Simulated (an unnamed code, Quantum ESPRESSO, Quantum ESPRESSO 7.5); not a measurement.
# Ballistic transmission: Ga chain with one atom pushed 1.0 Å aside at constant bond length

Aim: the zero-bias transmission with pwcond for this junction: Ga chain with one atom pushed 1.0 Å aside at constant bond length.

Program: Quantum ESPRESSO 7.5. Level of theory: plane-wave DFT, PBEsol, GBRV ultrasoft pseudopotentials (cross-check by the unnamed code with PAW datasets). Results are calculated unless marked as measured.

## (1) The structure

The cell holds 11 atoms: 11 Ga. Cell: a = 7.500 Å, b = 7.500 Å, c = 27.641 Å, α = 90.0°, β = 90.0°, γ = 90.0°. Regions: left lead, 5 atoms (5 Ga); channel, 1 atom (1 Ga); right lead, 5 atoms (5 Ga). Vacuum lies along a and b. The structure is stacked along c, and the current runs across the ab planes.

## (2) SCF with pw.x

One periodic cell holds a stretch of lead, the junction and more lead; the atoms stay as built.

scf.in

```
&control
  prefix = 'scf'
  outdir = './out'
  pseudo_dir = './pseudo'
  calculation = 'scf'
  tprnfor = .true.
/
&system
  ibrav = 0
  nat = 11
  ntyp = 1
  ecutwfc = 34
  ecutrho = 170
  occupations = 'smearing'
  smearing = 'mv'
  degauss = 0.01
/
&electrons
  conv_thr = 1e-07
  mixing_beta = 0.25
  electron_maxstep = 120
  mixing_mode = 'local-TF'
/
ATOMIC_SPECIES
  Ga  69.7230  ga_pbesol_v1.4.uspp.F.UPF
CELL_PARAMETERS angstrom
  7.50000000000000 0.00000000000000 0.00000000000000
  0.00000000000000 7.50000000000000 0.00000000000000
  0.00000000000000 0.00000000000000 27.64148164229596
ATOMIC_POSITIONS crystal
  Ga  0.500000000000 0.500000000000 0.000000000000
  Ga  0.500000000000 0.500000000000 0.092252652481
  Ga  0.500000000000 0.500000000000 0.184505304962
  Ga  0.500000000000 0.500000000000 0.276757957442
  Ga  0.500000000000 0.500000000000 0.369010609923
  Ga  0.633333333000 0.500000000000 0.453873673760
  Ga  0.500000000000 0.500000000000 0.538736737596
  Ga  0.500000000000 0.500000000000 0.630989390077
  Ga  0.500000000000 0.500000000000 0.723242042558
  Ga  0.500000000000 0.500000000000 0.815494695038
  Ga  0.500000000000 0.500000000000 0.907747347519
K_POINTS automatic
  1 1 3 0 0 0
```

The run is started by

```
$ OMP_NUM_THREADS=1 mpirun -n 4 pw.x -nk 1 -in scf.in > scf.out
```

What it wrote:

```text
Program PWSCF v.7.5 starts
[citation notice left out]

     Parallel version (MPI & OpenMP), running on       4 processor cores
     Number of MPI processes:                 4
     Threads/MPI process:                     1

     MPI processes distributed on     1 nodes
[...]
Current dimensions of program PWSCF are:
     Max number of different atomic species (ntypx) = 10
     Max number of k-points (npk) =  40000
     Max angular momentum in pseudopotentials (lmaxx) =  4
     Message from routine setup:
     using ibrav=0 with symmetry is DISCOURAGED, use correct ibrav instead

     R & G space division:  proc/nbgrp/npool/nimage =       4
     Subspace diagonalization in iterative solution of the eigenvalue problem:
     a serial algorithm will be used

     Parallelization info
     --------------------
     sticks:   dense  smooth     PW     G-vecs:    dense   smooth      PW
     Min         677     544    138                98199    70272    8972
     Max         678     545    139                98220    70283    8981
     Sum        2709    2177    553               392821   281105   35905

     Using Slab Decomposition

     bravais-lattice index     =            0
     lattice parameter (alat)  =      14.1729  a.u.
     unit-cell volume          =   10492.5355 (a.u.)^3
     number of atoms/cell      =           11
     number of atomic types    =            1
     number of electrons       =       209.00
     number of Kohn-Sham states=          126
     kinetic-energy cutoff     =      34.0000  Ry
     charge density cutoff     =     170.0000  Ry
     scf convergence threshold =      1.0E-07
     mixing beta               =       0.2500
     number of iterations used =            8  local-TF  mixing
     Exchange-correlation= SLA  PW   PSX  PSC
                           (   1   4  10   8   0   0   0)

     celldm(1)=  14.172946  celldm(2)=   0.000000  celldm(3)=   0.000000
     celldm(4)=   0.000000  celldm(5)=   0.000000  celldm(6)=   0.000000

     crystal axes: (cart. coord. in units of alat)
               a(1) = (   1.000000   0.000000   0.000000 )
               a(2) = (   0.000000   1.000000   0.000000 )
               a(3) = (   0.000000   0.000000   3.685531 )

     reciprocal axes: (cart. coord. in units 2 pi/alat)
               b(1) = (  1.000000  0.000000  0.000000 )
               b(2) = (  0.000000  1.000000  0.000000 )
               b(3) = (  0.000000  0.000000  0.271331 )

     PseudoPot. # 1 for Ga read from file:
     ./pseudo/ga_pbesol_v1.4.uspp.F.UPF
     Pseudo is Ultrasoft + core correction, Zval = 19.0
     Generated by new atomic code, or converted to UPF format
     Using radial grid of  871 points,  6 beta functions with:
                l(1) =   0
                l(2) =   0
                l(3) =   1
                l(4) =   1
                l(5) =   2
                l(6) =   2
     Q(r) pseudized with  8 coefficients,  rinner =    1.250   1.250   1.250
                                                       1.250   1.250

     atomic species   valence    mass     pseudopotential
     Ga               19.00    69.72300     Ga( 1.00)

      2 Sym. Ops. (no inversion) found

   Cartesian axes

     site n.     atom                  positions (alat units)
         1        Ga     tau(   1) = (   0.5000000   0.5000000   0.0000000  )
         2        Ga     tau(   2) = (   0.5000000   0.5000000   0.3400000  )
         3        Ga     tau(   3) = (   0.5000000   0.5000000   0.6800000  )
         4        Ga     tau(   4) = (   0.5000000   0.5000000   1.0200000  )
         5        Ga     tau(   5) = (   0.5000000   0.5000000   1.3600000  )
         6        Ga     tau(   6) = (   0.6333333   0.5000000   1.6727654  )
         7        Ga     tau(   7) = (   0.5000000   0.5000000   1.9855309  )
         8        Ga     tau(   8) = (   0.5000000   0.5000000   2.3255309  )
         9        Ga     tau(   9) = (   0.5000000   0.5000000   2.6655309  )
        10        Ga     tau(  10) = (   0.5000000   0.5000000   3.0055309  )
        11        Ga     tau(  11) = (   0.5000000   0.5000000   3.3455309  )

     number of k points=     2  Marzari-Vanderbilt smearing, width (Ry)=  0.0100
                       cart. coord. in units 2pi/alat
        k(    1) = (   0.0000000   0.0000000   0.0000000), wk =   0.6666667
        k(    2) = (   0.0000000   0.0000000   0.0904438), wk =   1.3333333

     Dense  grid:   392821 G-vectors     FFT dimensions: (  60,  60, 225)

     Smooth grid:   281105 G-vectors     FFT dimensions: (  54,  54, 200)

     Estimated max dynamical RAM per process >     458.96 MB

     Estimated total dynamical RAM >       1.79 GB

     Initial potential from superposition of free atoms

     starting charge     198.0000, renormalised to     209.0000

     negative rho (up, down):  6.182E-03 0.000E+00
     Starting wfcs are  132 randomized atomic wfcs

     total cpu time spent up to now is        2.5 secs

     per-process dynamical memory:   120.8 Mb

     Self-consistent Calculation

     iteration #  1     ecut=    34.00 Ry     beta= 0.25
     Davidson diagonalization with overlap
     ethr =  1.00E-02,  avg # of iterations = 13.0
     Minimization algorithm failed to find Fermi energy: reverting to bisection
     Possible cause: smearing is larger than the electronic band-gap.

     negative rho (up, down):  9.595E-02 0.000E+00

     total cpu time spent up to now is       14.1 secs

     total energy              =   -4546.51614021 Ry
     estimated scf accuracy    <     267.16754827 Ry

     iteration #  2     ecut=    34.00 Ry     beta= 0.25
[...]
negative rho (up, down):  1.311E-01 0.000E+00

[...]
total energy              =   -4564.32515288 Ry
     estimated scf accuracy    <      14.45078903 Ry

     iteration #  3     ecut=    34.00 Ry     beta= 0.25
[...]
negative rho (up, down):  1.398E-01 0.000E+00

[...]
total energy              =   -4564.53543997 Ry
     estimated scf accuracy    <       4.93829713 Ry

     iteration #  4     ecut=    34.00 Ry     beta= 0.25
[...]
negative rho (up, down):  2.396E-01 0.000E+00

[...]
total energy              =   -4563.83833804 Ry
     estimated scf accuracy    <       2.97466297 Ry

     iteration #  5     ecut=    34.00 Ry     beta= 0.25
[...]
negative rho (up, down):  3.277E-01 0.000E+00

[...]
total energy              =   -4563.80640430 Ry
[...]
total energy              =   -4563.58009296 Ry
     estimated scf accuracy    <       0.53707399 Ry

     iteration #  8     ecut=    34.00 Ry     beta= 0.25
[...]
negative rho (up, down):  3.252E-01 0.000E+00

[...]
total energy              =   -4563.62953093 Ry
     estimated scf accuracy    <       0.06252357 Ry

     iteration #  9     ecut=    34.00 Ry     beta= 0.25
[...]
negative rho (up, down):  2.564E-01 0.000E+00

[...]
total energy              =   -4563.61499047 Ry
     estimated scf accuracy    <       0.05785832 Ry

     iteration # 10     ecut=    34.00 Ry     beta= 0.25
[...]
negative rho (up, down):  3.385E-02 0.000E+00

[...]
total energy              =   -4563.59751726 Ry
     estimated scf accuracy    <       0.02693364 Ry

     iteration # 11     ecut=    34.00 Ry     beta= 0.25
[...]
negative rho (up, down):  1.677E-02 0.000E+00

[...]
total energy              =   -4563.60465898 Ry
     estimated scf accuracy    <       0.01460907 Ry

     iteration # 12     ecut=    34.00 Ry     beta= 0.25
[...]
negative rho (up, down):  9.316E-03 0.000E+00

[...]
total energy              =   -4563.59980789 Ry
     estimated scf accuracy    <       0.01126978 Ry

     iteration # 13     ecut=    34.00 Ry     beta= 0.25
[...]
negative rho (up, down):  5.263E-03 0.000E+00

[...]
total energy              =   -4563.60186822 Ry
     estimated scf accuracy    <       0.00078752 Ry

     iteration # 14     ecut=    34.00 Ry     beta= 0.25
[...]
negative rho (up, down):  1.086E-03 0.000E+00

[...]
total energy              =   -4563.60169754 Ry
     estimated scf accuracy    <       0.00066053 Ry

     iteration # 15     ecut=    34.00 Ry     beta= 0.25
[...]
negative rho (up, down):  2.448E-04 0.000E+00

[...]
total energy              =   -4563.60174380 Ry
     estimated scf accuracy    <       0.00004407 Ry

     iteration # 16     ecut=    34.00 Ry     beta= 0.25
[...]
negative rho (up, down):  2.363E-04 0.000E+00

[...]
total energy              =   -4563.60176082 Ry
     estimated scf accuracy    <       0.00001378 Ry

     iteration # 17     ecut=    34.00 Ry     beta= 0.25
[...]
negative rho (up, down):  1.696E-04 0.000E+00

[...]
total energy              =   -4563.60176035 Ry
     estimated scf accuracy    <       0.00000377 Ry

     iteration # 18     ecut=    34.00 Ry     beta= 0.25
[...]
negative rho (up, down):  1.701E-04 0.000E+00

[...]
total energy              =   -4563.60176119 Ry
     estimated scf accuracy    <       0.00000079 Ry

     iteration # 19     ecut=    34.00 Ry     beta= 0.25
[...]
negative rho (up, down):  1.819E-04 0.000E+00

[...]
total energy              =   -4563.60176136 Ry
     estimated scf accuracy    <       0.00000013 Ry

     iteration # 20     ecut=    34.00 Ry     beta= 0.25
[...]
negative rho (up, down):  1.921E-04 0.000E+00

[...]
End of self-consistent calculation

          k = 0.0000 0.0000 0.0000 ( 35177 PWs)   bands (ev):

   -96.3687 -96.3685 -96.3519 -96.3518 -96.3208 -96.3206 -96.3138 -96.3137
   -96.3101 -96.3099 -96.3075 -96.3068 -96.3058 -96.3056 -96.3051 -96.3044
   -96.3012 -96.3012 -96.2988 -96.2988 -96.2786 -96.2785 -96.2545 -96.2467
   -96.2399 -96.2389 -96.2382 -96.2382 -96.2310 -96.2307 -96.1747 -96.1551
   -96.1026 -17.1476 -17.1170 -17.0634 -16.9838 -16.9565 -16.9256 -16.9248
   -16.9189 -16.9162 -16.8933 -16.8838 -16.8730 -16.8726 -16.8720 -16.8720
   -16.8568 -16.8561 -16.8456 -16.8337 -16.8296 -16.8284 -16.8280 -16.8252
   -16.8217 -16.8216 -16.8213 -16.8191 -16.8174 -16.8161 -16.8073 -16.8072
   -16.8069 -16.7963 -16.7963 -16.7919 -16.7918 -16.7805 -16.7687 -16.7670
   -16.7400 -16.7155 -16.7120 -16.7101 -16.6743 -16.6738 -16.6623 -16.6509
   -16.6496 -16.6472 -16.6446 -16.5951 -16.5636 -16.5396 -16.5159 -16.5010
    -9.0998  -8.9146  -8.9116  -8.3537  -8.3496  -7.4012  -7.3882  -6.0484
    -6.0093  -4.3350  -4.2132  -2.5065  -2.1138  -2.0163  -1.9524  -1.8130
    -1.8057  -1.7776  -1.5617  -1.2356  -1.2009  -1.1941  -1.1007  -0.4231
    -0.3777  -0.2127  -0.2063   0.5838   0.5919   0.8779   1.0624   1.0775
     1.0912   1.1478   1.1740   1.3228   1.6998   1.7496

          k = 0.0000 0.0000 0.0904 ( 35133 PWs)   bands (ev):

   -96.3687 -96.3685 -96.3519 -96.3518 -96.3207 -96.3206 -96.3138 -96.3137
   -96.3100 -96.3099 -96.3075 -96.3068 -96.3058 -96.3056 -96.3051 -96.3044
   -96.3012 -96.3011 -96.2988 -96.2988 -96.2786 -96.2785 -96.2545 -96.2467
   -96.2398 -96.2389 -96.2383 -96.2381 -96.2310 -96.2307 -96.1747 -96.1551
   -96.1026 -17.1478 -17.1162 -17.0642 -16.9883 -16.9446 -16.9293 -16.9266
   -16.9166 -16.9090 -16.8960 -16.8899 -16.8789 -16.8728 -16.8720 -16.8719
   -16.8715 -16.8525 -16.8382 -16.8367 -16.8283 -16.8282 -16.8261 -16.8255
   -16.8220 -16.8213 -16.8184 -16.8173 -16.8152 -16.8107 -16.8079 -16.8073
   -16.8071 -16.7964 -16.7962 -16.7918 -16.7917 -16.7782 -16.7734 -16.7553
   -16.7461 -16.7243 -16.7162 -16.7096 -16.6744 -16.6720 -16.6703 -16.6562
   -16.6467 -16.6437 -16.6244 -16.5951 -16.5809 -16.5308 -16.5136 -16.5043
    -9.0807  -9.0142  -8.7690  -8.5816  -8.0776  -7.7588  -6.9851  -6.5294
    -5.4856  -4.8965  -3.6425  -2.9165  -2.0085  -1.9934  -1.9240  -1.9122
    -1.7779  -1.6498  -1.5249  -1.4448  -1.2315  -0.9078  -0.8229  -0.7156
    -0.5778  -0.0448   0.0213   0.1939   0.4623   0.6278   0.9487   1.0517
     1.2090   1.3845   1.4766   1.5495   1.7801   1.9132

     the Fermi energy is    -1.7923 ev

!    total energy              =   -4563.60176131 Ry
     estimated scf accuracy    <       0.00000008 Ry
     smearing contrib. (-TS)   =       0.00291749 Ry
     internal energy E=F+TS    =   -4563.60467881 Ry

     The total energy is F=E-TS. E is the sum of the following terms:
     one-electron contribution =   -6887.94437241 Ry
     hartree contribution      =    3427.56138285 Ry
     xc contribution           =    -525.64511024 Ry
     ewald contribution        =    -577.57657901 Ry

     convergence has been achieved in  20 iterations

     negative rho (up, down):  1.921E-04 0.000E+00

     Forces acting on atoms (cartesian axes, Ry/au):

     atom    1 type  1   force =     0.00118681    0.00000000    0.00157387
     atom    2 type  1   force =    -0.00248707    0.00000000    0.00370563
     atom    3 type  1   force =     0.00086583    0.00000000    0.00258171
     atom    4 type  1   force =     0.00378134    0.00000000   -0.00129255
     atom    5 type  1   force =    -0.00272424    0.00000000    0.00324838
     atom    6 type  1   force =    -0.00130945    0.00000000    0.00002665
     atom    7 type  1   force =    -0.00272660    0.00000000   -0.00313066
     atom    8 type  1   force =     0.00377711    0.00000000    0.00124864
     atom    9 type  1   force =     0.00091347    0.00000000   -0.00264306
     atom   10 type  1   force =    -0.00246466    0.00000000   -0.00373927
     atom   11 type  1   force =     0.00118744    0.00000000   -0.00157934

     Total force =     0.011477     Total SCF correction =     0.000646

[...]
=------------------------------------------------------------------------------=
   JOB DONE.
=------------------------------------------------------------------------------=
```

Run time: 2.5 min. Hardware: 4 MPI ranks of Arm Neoverse V2, shared host; peak memory 1.8 GiB; 9.9 min of CPU time.

Numbers from this step:

| Quantity | Value |
| --- | --- |
| free energy | -62090.9651 eV |
| Fermi energy | -1.792 eV |

The program's own clock; routines nest. Time by routine:

| routine | wall time (s) | calls |
| --- | --- | --- |
| PWSCF | 148.5 | 1 |
| electrons | 144.6 | 1 |
| c_bands | 108.5 | 20 |
| cegterg | 107.2 | 40 |
| h_psi | 58.42 | 236 |
| fftw | 47.5 | 29918 |
| vloc_psi | 42.29 | 236 |
| sum_band | 19.1 | 20 |
| calbec | 11.53 | 284 |
| mix_rho | 9.11 | 20 |
| h_psi:calbec | 7.8 | 236 |
| add_vuspsi | 7.8 | 236 |
| s_psi | 7.78 | 236 |
| newd | 6.78 | 21 |

The run needed 20 iterations to bring the estimated error under 1e-07 Ry; the largest force on any atom, held or free, is 0.12 eV/Å.

(Part 1 of 4 ends here.)

[Logs are printed without paths, hosts, clocks, repeated set-up lines and the standing remarks that a program may print on its own settings, such as how far it seeks lower states.]

[Hosts, paths, dates, database ids (printed as entryN), source tags and the programs' standing remarks are cut or masked in the printed files.]

[Maps of the electrostatic potential energy from the unnamed code leave out the sawtooth potential of an applied field or a dipole correction, so their vacuum need not be flat; planar profiles and work functions include it.]
